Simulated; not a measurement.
# LiNbO3 (R3c): band gap by G0W0 on PBE

Wanted: the gap of LiNbO3 (R3c) with a many-body correction, and the time that it takes.

Main program and level: unnamed code; PBE, then G0W0 on it, plane waves, PAW.

## 1. Starting point

Symmetry: R3c, No. 161, trigonal system. Conventional cell: a = 5.152 Å, b = 5.152 Å, c = 13.869 Å, α = 90.00°, β = 90.00°, γ = 120.00°. Nearest to Li lie 6 O at 2.07 to 2.24 Å. Nearest to Nb lie 6 O at 1.88 to 2.13 Å. O has 2 Nb at 1.88 to 2.13 Å and 2 Li at 2.07 to 2.24 Å nearest. Farther neighbours and most contacts between anions are not listed.

As a file:

```cif
data_structure
_symmetry_space_group_name_H-M 'P 1'
_symmetry_Int_Tables_number 1
_cell_length_a 5.4971
_cell_length_b 5.4971
_cell_length_c 5.4971
_cell_angle_alpha 55.883
_cell_angle_beta 55.883
_cell_angle_gamma 55.883
_cell_volume 106.25
loop_
_atom_site_label
_atom_site_type_symbol
_atom_site_fract_x
_atom_site_fract_y
_atom_site_fract_z
_atom_site_occupancy
Li1 Li 0.28150 0.28150 0.28150 1
Li2 Li 0.78150 0.78150 0.78150 1
Nb3 Nb 0.00006 0.00006 0.00006 1
Nb4 Nb 0.50006 0.50006 0.50006 1
O5 O 0.11231 0.35836 0.71959 1
O6 O 0.71959 0.11231 0.35836 1
O7 O 0.35836 0.71959 0.11231 1
O8 O 0.21959 0.85836 0.61231 1
O9 O 0.85836 0.61231 0.21959 1
O10 O 0.61231 0.21959 0.85836 1
```

The cell and positions come from the Crystallography Open Database and are kept as given unless a step says otherwise.

## 2. The PBE band structure

Levels along a band path and on the mesh show where this functional puts the band edges.

This step: DFT, PBE, plane waves, PAW; PAW set soft_1.

Contents of input.yaml:

```yaml
crystal:
  lattice:
    - [2.5758, 1.4871388234, 4.623]
    - [-2.5758, 1.4871388234, 4.623]
    - [0.0, -2.9742776468, 4.623]
  atoms:
    - { symbol: Li, position: [0.2815, 0.2815, 0.2815] }
    - { symbol: Li, position: [0.7815, 0.7815, 0.7815] }
    - { symbol: Nb, position: [5.5e-05, 5.5e-05, 5.5e-05] }
    - { symbol: Nb, position: [0.500055, 0.500055, 0.500055] }
    - { symbol: O, position: [0.11231, 0.35836, 0.71959] }
    - { symbol: O, position: [0.71959, 0.11231, 0.35836] }
    - { symbol: O, position: [0.35836, 0.71959, 0.11231] }
    - { symbol: O, position: [0.21959, 0.85836, 0.61231] }
    - { symbol: O, position: [0.85836, 0.61231, 0.21959] }
    - { symbol: O, position: [0.61231, 0.21959, 0.85836] }
kpoints:
  mp_grid: { grid: [6, 6, 6] }
  band_path:
    path:
      - [[0.0, 0.0, 0.0], [-0.5, -0.5, -0.5], [-0.5, -0.23565315, -0.76434685]]
      - [[-0.23565315, 0.23565315, -0.5], [0.0, 0.0, -0.5], [0.0, 0.0, 0.0], [0.0, 0.36782657, -0.36782657]]
      - [[-0.36782657, 0.0, -0.63217343], [-0.5, 0.0, -0.5], [0.0, 0.0, 0.0]]
    npoints: 10
hamiltonian:
  xc: pbe
  pseudopotentials: { kind: paw, paw: { folder: soft_1 } }
scf:
  occupations: { method: fermi_dirac, width: 0.02 }
  n_extra_bands: 7
output:
  eigenvalues: true
  forces: true
  stress: true
  write_density: true
  write_potential: true
  elf: true
  volumetric_format: npy
```

Run with:

```
$ dft run input.yaml --threads 4 --pin off --max-ram 138240MiB --backend cuda --events-out ev --progress --plain --runs-dir out --devices 1 --max-vram 26GiB
```

Numbers of over 12 decimals in the logs are rounded to 6 here.

Output:

```text
scf.n_extra_bands = 7 over 34 filled bands (N_el = 68.0): the run solves 41 bands
GPUs: using 1 of 1 available (devices: 1).
Engine: dft, x86_64-unknown-linux-gnu
Pseudopotentials: kind: paw
Pseudopotential: Li, paw, valence charge 3, recommended cutoff 420 eV (normal), soft_1/Li.paw
Pseudopotential: Nb, paw, valence charge 13, recommended cutoff 420 eV (normal), soft_1/Nb.paw
Pseudopotential: O, paw, valence charge 6, recommended cutoff 420 eV (normal), soft_1/O.paw
Functional definition: PBE
  parameter kappa = 0.804
  parameter beta = 0.066725
  exchange = pbe_x(kappa = kappa, mu = beta*pi^2/3)
  correlation = pbe_c(beta = beta)
device memory: the entry about to start is reckoned to put 2.3 GiB on a device that reports 51.9 GiB free (of which the cap on the GPU budget leaves the run 26.0 GiB)
GPU FFT provider: cuFFT
GPU libraries: cuBLAS 13.8.2, cuFFT 12.4.0, cuSOLVER 12.3.4
Crystal: 10 atoms, lattice volume = 106.252 Å³
Basis set: ecut = 420 eV, 2091 PW (Γ), exchange–correlation on 80×80×80 points (8 copies of the dense FFT grid, shifted against one another)
Bands: 41, of which v1, the nominal top of the filled ones, is band 34 counted from 1 (33 counted from 0)
Symmetry: 6 space group operations
Space group: R3c (ITA 161), of the structure as read, at distance tolerance 4.7e-5 Å
k-points: 32 of 216 (time reversal used)
Non-local potential: Li, projectors of the file, l = 0: 3, l = 1: 2, l = 2: 1
Non-local potential: Nb, projectors of the file, l = 0: 3, l = 1: 2, l = 2: 2, l = 3: 1
Non-local potential: O, projectors of the file, l = 0: 2, l = 1: 2, l = 2: 1
PAW form: soft (Blöchl's): semilocal exchange-correlation on the pseudo side does not see the compensation charge
PAW one-centre angular grid: Li, 110 points (default); XC on 96 Gauss nodes
PAW one-centre angular grid: Nb, 590 points (default); XC on 64 Gauss nodes
PAW one-centre angular grid: O, 110 points (default); XC on 64 Gauss nodes
Initial density: superposition of atomic densities (chi_scale 0.1, normalization cell, long waves kept (reshape's long-wave potential 0.00 eV rms))
Initial wavefunctions: pseudopotential atomic-orbital guess
GPU buffer pool allocated for 64000 grid points (all kernels)
GPU transforms: local potential and band sums: pruned to the plane-wave sphere, on 40×40×40
Functional: x = pbe(κ = 0.804, μ = 0.219515), c = pbe(β = 0.066725)
SCF iter   1: F=—  HF=-12931.260644 eV  |F-HF|=—  |Δ(HF+E_count)|=         —  Δρ=9.52e-2  dr2=9.95e0  ethr=3.10e-3  ⟨swp⟩=6.0  Hψ=4801  notcnv=0
preconditioner: auto → Resta (q_TF=auto, 2.533 Å⁻¹)  ε∞=5.6  [insulator: Δε(μ)=4.989 eV  Ē_g=11.660 eV  σ=0.020 eV  W_gap=1.00  n_scr=26 (ndim 8)  ℏωp=25.0 eV  f_vac=0.000  D(μ)=0.00/eV (n_scr^D=0)  ε∞_Penn≈5.6]
SCF iter   2: F=—  HF=-12929.565663 eV  |F-HF|=—  |Δ(HF+E_count)|=    1.69e0  Δρ=4.56e-2  dr2=9.24e-1  ethr=3.10e-3  ⟨swp⟩=3.0  Hψ=2662  notcnv=0  defer=32
SCF iter   3: F=—  HF=-12929.497947 eV  |F-HF|=—  |Δ(HF+E_count)|=   6.77e-2  Δρ=2.22e-2  dr2=2.85e-1  ethr=1.36e-3  ⟨swp⟩=2.1  Hψ=2063  notcnv=0  defer=32
SCF iter   4: F=—  HF=-12929.521189 eV  |F-HF|=—  |Δ(HF+E_count)|=   2.32e-2  Δρ=7.48e-3  dr2=3.52e-2  ethr=4.19e-4  ⟨swp⟩=2.0  Hψ=1472  notcnv=0  defer=32
SCF iter   5: F=—  HF=-12929.529241 eV  |F-HF|=—  |Δ(HF+E_count)|=   8.05e-3  Δρ=1.34e-3  dr2=1.47e-3  ethr=5.18e-5  ⟨swp⟩=2.1  Hψ=2036  notcnv=0  defer=32
SCF iter   6: F=—  HF=-12929.529612 eV  |F-HF|=—  |Δ(HF+E_count)|=   3.71e-4  Δρ=1.82e-4  dr2=5.02e-5  ethr=2.16e-6  ⟨swp⟩=2.2  Hψ=2015  notcnv=0  defer=32
SCF iter   7: F=—  HF=-12929.529722 eV  |F-HF|=—  |Δ(HF+E_count)|=   1.10e-4  Δρ=4.30e-5  dr2=2.79e-6  ethr=7.39e-8  ⟨swp⟩=2.0  Hψ=2035  notcnv=0  defer=32
SCF iter   8: F=—  HF=-12929.529725 eV  |F-HF|=—  |Δ(HF+E_count)|=   2.93e-6  Δρ=8.75e-6  dr2=1.00e-7  ethr=4.10e-9  ⟨swp⟩=2.3  Hψ=2218  notcnv=0  defer=32
SCF iter   9: F=-12929.529725 eV  HF=-12929.529725 eV  |F-HF|=2.72e-9  |Δ(HF+E_count)|=   1.32e-7  Δρ=1.92e-6  dr2=3.63e-9  ethr=1.47e-10  ⟨swp⟩=17.3  Hψ=14566  notcnv=0
SCF 1 converged in 9 iterations: F = -12929.529725 eV  dr2 = 3.63e-9
  greatest PAW one-centre occupation: 1.000 electrons in one spin orbital (limit 2), on the Li atom at site 0 (counted from 0), in its partial waves of l = 0
device memory: the entry about to start is reckoned to put 4.8 GiB on a device that reports 51.9 GiB free (of which the cap on the GPU budget leaves the run 26.0 GiB)
NSCF: frozen V_eff on 73 k-points, pencils in batches of 32, up to order 184
SCF converged after 9 iterations
Free energy (F): -12929.529725 eV
Harris-Foulkes:  -12929.529725 eV  (|F-HF|=2.72e-9)
Internal energy: -12929.529725 eV  (E = F + TS)
E sigma→0 (E₀):  -12929.529725 eV
Fermi energy:    9.028906 eV
--- Per-component energies (eV) ---
  E_band       = -524.420719
  E_kinetic    = 1794.687633
  E_local      = -4202.318052  (includes V_loc(G=0)·N_el)
  E_nonlocal   = 453.148334
  E_hartree    = 1466.288085
  E_xc         = -782.155970
  E_vxc        = -976.365612  (∫ρ·V_xc dr)
  E_paw        = -7185.270686  (= ΣΔE_a)
  E_vpaw       = -526.153574  (= ΣTr[D̂ρ^β])
  E_aug_tail   = 0.005261  (compensation charges beyond the density's cutoff)
  E_ewald      = -4473.914330
  E_smearing   = -0.000000  (= −TS)
  E_closure    = -0.000000  (closes the sum)
  Σ components = -12929.529725   (vs F -12929.529725, Δ=0.00e0)
--- Forces (eV/Å), atoms counted from 1 ---
  atom   1  Li     0.00000000    -0.00000000     0.00391590
  atom   2  Li     0.00000000     0.00000000     0.00391590
  atom   3  Nb    -0.00000000    -0.00000000    -0.07783207
  atom   4  Nb    -0.00000000    -0.00000000    -0.07783207
  atom   5  O     -0.18901621     0.07132350     0.02464257
  atom   6  O      0.03274014    -0.19935459     0.02464257
  atom   7  O      0.15627607     0.12803109     0.02464257
  atom   8  O     -0.15627607     0.12803109     0.02464257
  atom   9  O      0.18901621     0.07132350     0.02464257
  atom  10  O     -0.03274014    -0.19935459     0.02464257
  max |Σ_I F_I| component: 2.31e-5 eV/Å
--- Stress (GPa, compression-positive) ---
        4.711404       0.000000       0.000000
        0.000000       4.711404       0.000000
        0.000000       0.000000       4.496552
  P = ⅓ Tr σ = 4.6398 GPa (46.398 kbar)
--- Band table (eV; the first three rows and the last of 32) ---
  k-point 0: bands = [... 30 lower, 6.5392, 6.7577, 7.2278, 7.2278, 10.8491, 10.8491, 11.3181, 12.4303, ... 3 higher]
  k-point 1: bands = [... 30 lower, 6.7274, 6.8129, 7.0953, 7.1487, 10.8977, 10.9069, 11.3140, 12.3393, ... 3 higher]
  k-point 2: bands = [... 30 lower, 6.7561, 6.8951, 7.0117, 7.1490, 10.9324, 11.1583, 11.6527, 11.9713, ... 3 higher]
  k-point 31: bands = [... 30 lower, 6.9162, 6.9162, 6.9162, 6.9162, 11.9015, 11.9015, 12.1000, 12.1000, ... 3 higher]
```

Wall time 6.2 s (1 × NVIDIA H100 80GB HBM3 (shared by 3 runs) with 4 threads of AMD EPYC 7R13 (Zen 3), shared host); peak memory 0.96 GiB; 5.6 s of CPU time.

In the SCF lines HF is the Harris–Foulkes energy and dr2 the Hartree energy of the density residual, in eV; the loop may stop once dr2 is under the threshold and the program's other checks hold. Hψ counts applications of the Hamiltonian.

Numbers from this step:

| Item | Value |
| --- | --- |
| pressure | 4.640 GPa |
| filled bands | 34 |
| gap | 3.585 eV |
| valence top at | k = (-0.150, -0.150, -0.150) |
| conduction bottom at | k = (-0.381, 0.000, -0.619) |
| least direct gap | 3.621 eV |

Over mesh and path the gap is 3.585 eV, from k = (-0.150, -0.150, -0.150) to k = (-0.381, 0.000, -0.619). The least direct gap found is 3.621 eV, at k = Γ. On the 6×6×6 mesh alone the same run gives 3.609 eV, so that mesh misses an edge of PBE: 3.609 − 3.585 = +0.024 eV. The pressure in this cell is 5 GPa; the cell is kept.

Electronic bands along the path, in eV, zero at the top of the highest nominally filled band:

```csv
point,band 31,band 32,band 33,band 34,band 35,band 36,band 37,band 38
Γ,-0.70,-0.48,-0.01,-0.01,3.61,3.61,4.08,5.19
halfway,-0.63,-0.42,-0.03,-0.03,4.03,4.03,4.24,5.14
T,-0.32,-0.32,-0.32,-0.32,4.66,4.66,4.86,4.86
halfway,-0.57,-0.57,-0.26,-0.26,4.32,4.32,4.82,4.82
H2,-0.57,-0.57,-0.26,-0.26,3.94,3.94,4.77,4.77
jump to H0,-0.57,-0.57,-0.26,-0.26,3.94,3.94,4.77,4.77
halfway,-0.47,-0.47,-0.18,-0.18,3.82,3.82,4.78,4.78
L,-0.30,-0.30,-0.22,-0.22,3.92,3.92,4.74,4.74
halfway,-0.47,-0.41,-0.21,-0.08,3.66,3.78,4.21,4.92
Γ,-0.70,-0.48,-0.01,-0.01,3.61,3.61,4.08,5.19
halfway,-0.50,-0.34,-0.29,-0.06,3.71,3.97,4.21,4.74
S0,-0.71,-0.49,-0.40,-0.11,3.59,4.11,4.70,4.78
jump to S2,-0.71,-0.49,-0.40,-0.11,3.59,4.11,4.70,4.78
halfway,-0.72,-0.59,-0.43,-0.15,3.63,4.17,4.64,4.77
F,-0.71,-0.65,-0.47,-0.19,3.70,4.19,4.63,4.68
halfway,-0.70,-0.37,-0.30,-0.09,3.68,4.16,4.26,4.73
Γ,-0.70,-0.48,-0.01,-0.01,3.61,3.61,4.08,5.19
```

Valence density in the ac plane of the conventional cell at fractional y = 0.000, with atoms of Li and Nb and O within 0.2 Å of it. It is the smooth field of the valence electrons, not physical close to the nuclei.

Ten even steps from '_' (0.0 e/Å³) to '@' (7.1 e/Å³), each cell a mean:
```
**==..::--::____________::++
..__..==%%++..____________..
______..::..________________
____________________________
______________..----..______
______________--@@%%::______
@@..__________..::::______++
::________________________..
______::--::________________
____..++%%++..______________
::..__..::..______________::
**++..__________________--**
**==..__________..--::..--++
..______________--##**::__..
________________..::..______
____________________________
________::==::______________
______..**@@**..____________
@@..____..::..____________++
::________________________..
________________..----..____
________________::####::____
::..______________::::....::
**++..__________________--**
```
Columns run along a (5.2 Å), rows up along c (13.9 Å), edges of the conventional cell, whose origin can differ from the input's. Atoms in or near the plane, at fractional coordinates: Li at (0.00, 0.72), Li at (0.00, 0.22), Nb at (0.00, 0.00), Nb at (0.00, 0.50), O at (0.37, 0.27), O at (0.28, 0.60), O at (0.62, 0.77), O at (0.68, 0.10).

Electrostatic potential energy in the ac plane of the conventional cell at fractional y = 0.000, with atoms of Li and Nb and O within 0.2 Å of it. With pseudopotentials it is smooth inside the atoms' cores, unlike the true potential.

Ten even steps from '0' (-46 eV) to '9' (13 eV), each cell a mean:
```
01565699999720
56842379999976
99987799999999
99999999999999
99999997558999
78999994125997
25899998668973
67999999999986
99965699999999
89732389999998
35776899999863
00489999999610
01589999755620
56899999423676
99999999877999
99999999999999
99996469999999
78983138999987
25897679999973
67999999999986
99999999755899
89999999522598
35799999976763
00489999999610
```
Columns run along a (5.2 Å; values clipped at the 3rd and 97th percentile), rows up along c (13.9 Å), edges of the conventional cell, whose origin can differ from the input's. Atoms in or near the plane, at fractional coordinates: Li at (0.00, 0.72), Li at (0.00, 0.22), Nb at (0.00, 0.00), Nb at (0.00, 0.50), O at (0.37, 0.27), O at (0.28, 0.60), O at (0.62, 0.77), O at (0.68, 0.10).

(Continued in part 2 of 3.)

[Paths, hosts, dates, memory and timing lines, banners, echoed tables and standing remarks are left out of the program output.]

[Logs are printed without paths, hosts, clocks, repeated set-up lines and the standing remarks that a program may print on its own settings, such as how far it seeks lower states.]

[Runs of the session that timed out or met a known fault of the program may be left out.]

[Cells called generated may have been cut or substituted from an entry of the Crystallography Open Database or the Materials Project.]

[Hosts, paths, dates, database ids (printed as entryN), source tags and the programs' standing remarks are cut or masked in the printed files.]

[Where an RPA ε∞ is given, it is that of the G0W0 mesh and is not shown converged in it. Names of k-points follow the symmetry that the program found, which can be lower than the space group named. Band edges on a path are those of the sampled points; other points can move an edge, and change direct to indirect where valleys lie close.]

[Hybrid gaps are those of their k-mesh and are not shown converged in it.]
